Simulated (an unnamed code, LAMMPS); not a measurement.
# Electronic structure of glassy 68SiO2-14MgO-11ZnO-7BaO (mol %) (75 atoms), part 2 of 2

Wanted: forces, charges and levels of glassy 68SiO2-14MgO-11ZnO-7BaO (mol %) (75 atoms).

unnamed code; Kohn-Sham DFT, LDA, PAW (set soft_2), plane waves.

The cell: 19 Si, 4 Mg, 3 Zn, 2 Ba and 47 O. The quench rate of 25 K/ps is many orders above laboratory rates. The network of bonds at the start is that of the classical potential that made the cell. Only the Γ point is sampled, in a cell whose shortest periodic width is 10 Å. The levels lack spin–orbit coupling.

So far: Starting point; The classical run that made the cell; Plane-wave single point.

**3. Plane-wave single point (continued)**

Valence density in the bc plane at fractional x = 0.602, with atoms of Si and Mg and Zn and Ba and O within 0.2 Å of it. It is the smooth field of the valence electrons, not physical close to the nuclei.

Values in e/Å³, 13 rows by 16 columns, each cell a mean:
```
 0  0  7  9  0  0  0  0  1  1  1  0  0  0  0  0
 0  1  0  0  0  0  0  0  1  1  0  0  0  0  0  0
 1  2  1  0  0  0  0  0  0  0  0  0  0  0  0  0
 0  1  0  0  0  0  0  0  0  0  0  0  0  0  0  0
 0  0  0  1  2  1  0  0  0  0  0  0  0  0  0  0
 0  0  0  0  1  1  0  0  0  0  0  0  0  0  0  0
 0  0  0  0  0  0  1  0  0  0  0  0  0  0  0  0
 0  0  0  0  0  1  5  2  0  0  0  0  0  0  3  4
 0  0  0  0  0  1  3  1  0  0  0  0  0  0  2  3
 0  0  0  0  0  0  0  0  0  0  0  0  0  0  1  0
 0  0  0  0  2  3  0  0  0  0  0  0  0  5 19  1
 0  0  0  0  3  3  1  0  0  0  0  0  0  1  3  0
 0  0  4  4  0  0  0  0  1  1  1  0  0  0  0  0
```
Columns run along b (9.9 Å), rows up along c (9.9 Å). Atoms in or near the plane, at fractional coordinates: Si at (0.18, 0.71), Mg at (0.18, 0.98), Zn at (0.89, 0.17), Ba at (0.57, 0.97), O at (0.41, 0.38), O at (0.93, 0.38), O at (0.31, 0.14).

Forces differ by site in this geometry: O atoms with 3 neighbours bear 1.7 eV/Å on average, against 0.90 eV/Å for those with 2. Mean Löwdin charges: Ba +1.82, Mg +1.61, O -0.87, Si +1.67, Zn +1.48 e (they miss 1.2 % of the electrons, so they add up to more than the cell's charge).

**4. Structure statistics**

Bonds and neighbours are counted at the geometry of the runs.

Density 3.15 g/cm³, 13.04 Å³ an atom.

g(r), total and by pair (bins of 0.2 Å):

```csv
r (Å),total,O-O,O-Si,O-Mg,O-Zn,O-Ba,Si-Si
1.50,1.34,0.00,4.24,0.00,0.00,0.00,0.00
1.70,2.66,0.00,8.38,0.00,0.00,0.00,0.00
1.90,0.37,0.00,0.13,3.21,2.19,0.00,0.00
2.10,0.61,0.00,0.00,4.77,5.78,0.00,0.00
2.30,0.07,0.06,0.00,0.38,0.49,0.00,0.00
2.50,1.02,2.47,0.00,0.35,0.45,0.00,0.00
2.70,1.44,3.38,0.12,0.27,0.00,1.07,0.00
2.90,0.64,0.84,0.10,0.49,0.32,3.44,0.00
3.10,0.95,0.91,0.18,0.41,0.00,1.73,4.92
3.30,0.90,0.92,0.44,0.39,1.01,0.72,1.65
3.50,0.89,0.64,1.23,1.38,0.46,0.69,0.17
3.70,1.07,0.69,1.79,0.74,1.20,0.92,0.31
3.90,1.27,1.01,1.78,0.82,1.28,0.81,0.99
4.10,1.20,0.78,1.83,1.61,1.32,0.99,0.76
4.30,1.15,0.59,1.54,1.67,1.21,1.79,1.85
4.50,0.96,0.81,0.99,1.52,1.50,1.23,0.96
4.70,0.86,0.97,0.57,0.94,1.62,0.37,0.68
4.90,1.10,1.38,0.83,1.04,0.70,1.18,1.44
```

Bonds by pair of elements; cutoffs follow the first minimum of g(r), held within bounds set by covalent radii, and pairs that aren't listed don't count as bonded:

```csv
pair A-B,cutoff (Å),bonds,mean length (Å),spread (Å),shortest (Å),B about A,A about B
O-Si,2.16,77,1.62,0.049,1.53,1.64,4.05
O-Mg,2.62,18,2.07,0.12,1.91,0.383,4.5
O-Zn,2.33,12,2.04,0.07,1.92,0.255,4
O-Ba,3.29,13,2.94,0.12,2.77,0.277,6.5
```

How many atoms have how many bonded neighbours:

```csv
element,mean,2,3,4,5,6,7
Ba,6.5,0,0,0,0,1,1
Mg,4.5,0,0,2,2,0,0
O,2.55,24,20,3,0,0,0
Si,4.05,0,0,18,1,0,0
Zn,4,0,0,3,0,0,0
```

Bond angles, per cent of each kind in bins of 5°:

```csv
angle (°),O-Si-O,O-Ba-O,O-Mg-O,Si-O-Si,Mg-O-Si
50–55,0.0,5.6,0.0,0.0,0.0
55–60,0.0,8.3,0.0,0.0,0.0
60–65,0.0,2.8,0.0,0.0,0.0
65–70,0.0,8.3,0.0,0.0,0.0
70–75,0.0,0.0,6.2,0.0,0.0
75–80,0.0,11.1,0.0,0.0,0.0
80–85,0.0,5.6,6.2,0.0,0.0
85–90,3.4,8.3,6.2,0.0,0.0
90–95,0.8,5.6,18.8,0.0,9.5
95–100,4.2,2.8,15.6,0.0,4.8
100–105,18.6,0.0,9.4,0.0,9.5
105–110,29.7,0.0,0.0,0.0,4.8
110–115,25.4,0.0,12.5,0.0,14.3
115–120,11.9,5.6,3.1,0.0,9.5
120–125,2.5,8.3,3.1,6.7,19.0
125–130,1.7,0.0,0.0,0.0,4.8
130–135,0.8,5.6,0.0,3.3,9.5
135–140,0.0,2.8,3.1,6.7,4.8
140–145,0.0,5.6,3.1,13.3,9.5
145–150,0.0,8.3,3.1,30.0,0.0
150–155,0.0,2.8,0.0,10.0,0.0
155–160,0.0,2.8,3.1,10.0,0.0
160–165,0.0,0.0,3.1,10.0,0.0
165–170,0.0,0.0,3.1,6.7,0.0
170–175,0.8,0.0,0.0,0.0,0.0
175–180,0.0,0.0,0.0,3.3,0.0
```

Bond angles (no mean is given where the spread exceeds 20°):

```csv
angle,count,mean (°),spread (°)
O-Si-O,118,109,9.5
O-Ba-O,36,-,-
O-Mg-O,32,-,-
Si-O-Si,30,149,12.1
Mg-O-Si,21,118,15.1
```

Oxygen atoms by the number of network formers (Si, P, Ge, B, Al, As, Ga) bound to them:

```csv
network formers bound to O,O atoms,per cent
0,0,0
1,17,36.2
2,30,63.8
```

Network units: each former by its oxygen neighbours and how many of them bridge to another former:

```csv
former,O neighbours,bridging O,atoms
Si,4,1,1
Si,4,2,1
Si,4,3,12
Si,4,4,4
Si,5,5,1
```

Bond length by coordination (bonds to H left out):

```csv
element,coordination,atoms,mean bond length (Å)
Ba,6,1,2.94
Ba,7,1,2.95
Mg,4,2,1.99
Mg,5,2,2.13
O,2,24,1.64
O,3,20,2.00
O,4,3,2.21
Si,4,18,1.62
Si,5,1,1.74
```

Rings of the network by King's shortest-path rule, up to 12 atoms, one path for each pair of neighbours; H, halogens, alkali and alkaline-earth atoms are left out, and the last column divides by all other atoms, bonded or not:

```csv
ring size (atoms),rings,per network atom
8,6,0.087
10,9,0.13
12,10,0.145
```

First main peaks of g(r), for some of the pairs, lie near 2.6 Å (O-O), 1.6 Å (O-Si), 2.0 Å (O-Mg), 2.0 Å (O-Zn), 2.9 Å (O-Ba) and 3.1 Å (Si-Si). Counting bonds as in the table, 50 % of Ba atoms have 6 and as many 7, 50 % of Mg atoms have 4 and as many 5, 51 % of O atoms have 2 and 95 % of Si atoms have 4 bonded neighbours. The O-Si-O angle averages 109° with a spread of 10°. Counting bonds to Si alone, not to Zn, 64 % of the oxygens join two of these atoms and 36 % one. The commonest Si unit has 4 oxygens, 3 of them shared with other formers (12 of 19 atoms). Rings of 12 atoms are the most common (40 % of those counted); sizes run from 8 to 12, where the search stops.

A closer look about O56, which has 4 bonded neighbours where the commonest count for O is 2: 13 atoms, nearest first, numbered in the order of the input, with positions taken from that point.

```csv
atom,x,y,z,distance (Å),bonds,Löwdin charge (e),Fx,Fy,Fz (eV/Å)
O56,0.00,0.00,0.00,0.00,4,-1.06,-1.49,-0.07,-2.00
Si11,0.90,0.40,1.24,1.58,4,1.64,0.11,0.88,1.82
Mg20,-1.92,0.35,-0.15,1.96,4,1.61,-1.15,-0.03,0.44
Mg23,-0.04,-1.26,-1.59,2.03,5,1.60,0.53,-0.10,-0.84
O42,-0.11,0.97,2.41,2.60,2,-0.79,-0.82,0.31,-0.80
O51,1.84,1.67,0.79,2.61,2,-0.80,0.42,0.20,-0.60
O54,1.76,-0.71,1.91,2.70,3,-0.96,1.27,-1.41,0.44
O31,1.02,-2.65,-0.52,2.88,3,-0.99,-1.66,0.13,-0.01
O36,-1.92,0.11,-2.19,2.91,4,-1.02,1.74,0.28,1.58
Ba27,-0.28,2.63,-1.67,3.13,6,1.81,-0.26,0.27,0.14
O43,-3.03,-0.19,1.40,3.35,3,-0.97,-0.04,1.99,-0.20
O59,-2.62,2.13,-0.28,3.39,3,-1.01,2.14,-0.58,-0.35
O33,0.98,-0.48,-3.21,3.39,3,-1.08,0.39,0.74,1.11
```

The column of bonds counts only the pairs O-Si within 2.16 Å, O-Mg within 2.62 Å, O-Zn within 2.33 Å, O-Ba within 3.29 Å; other neighbours, such as metal atoms beside each other in a compound, aren't counted, and periodic images can show an atom twice.

**5. Results**

| Property | Result |
| --- | --- |
| free energy per atom | -888.6159 eV/atom |
| pressure | -3.845 GPa |
| r.m.s. force component | 0.8452 eV/Å |
| gap (highest filled to lowest empty level) | 2.854 eV |
| wall time of the 1 DFT run | 6.5 s |

In words: The highest filled and lowest empty levels differ by 2.85 eV (at Γ alone); a local or semilocal functional tends to put such gaps too low. In a disordered cell it changes from sample to sample, and tail or defect levels can set it. Forces differ by site in this geometry: O atoms with 3 neighbours bear 1.7 eV/Å on average, against 0.90 eV/Å for those with 2. Counting bonds as in the table, 50 % of Ba atoms have 6 and as many 7, 50 % of Mg atoms have 4 and as many 5, 51 % of O atoms have 2 and 95 % of Si atoms have 4 bonded neighbours.

Caveats: The geometry was minimised with a classical potential after classical dynamics and isn't relaxed at this level: its force components are 0.85 eV/Å r.m.s. The pressure of -3.8 GPa belongs to a cell and atoms that aren't relaxed at this level.

Run times and hardware (Ba2Mg4Zn3Si19O47, 75 atoms), on shared hosts:

| program | run | level | k-mesh | cutoff | hardware | wall time |
| --- | --- | --- | --- | --- | --- | --- |
| unnamed code | SCF and DOS | LDA | 1×1×1 | 420 eV | 8 threads of Arm Neoverse V2 | 6.5 s |

[Logs are printed without paths, hosts, clocks, repeated set-up lines and the standing remarks that a program may print on its own settings, such as how far it seeks lower states.]

[Hosts, paths, dates, database ids (printed as entryN), source tags and the programs' standing remarks are cut or masked in the printed files.]
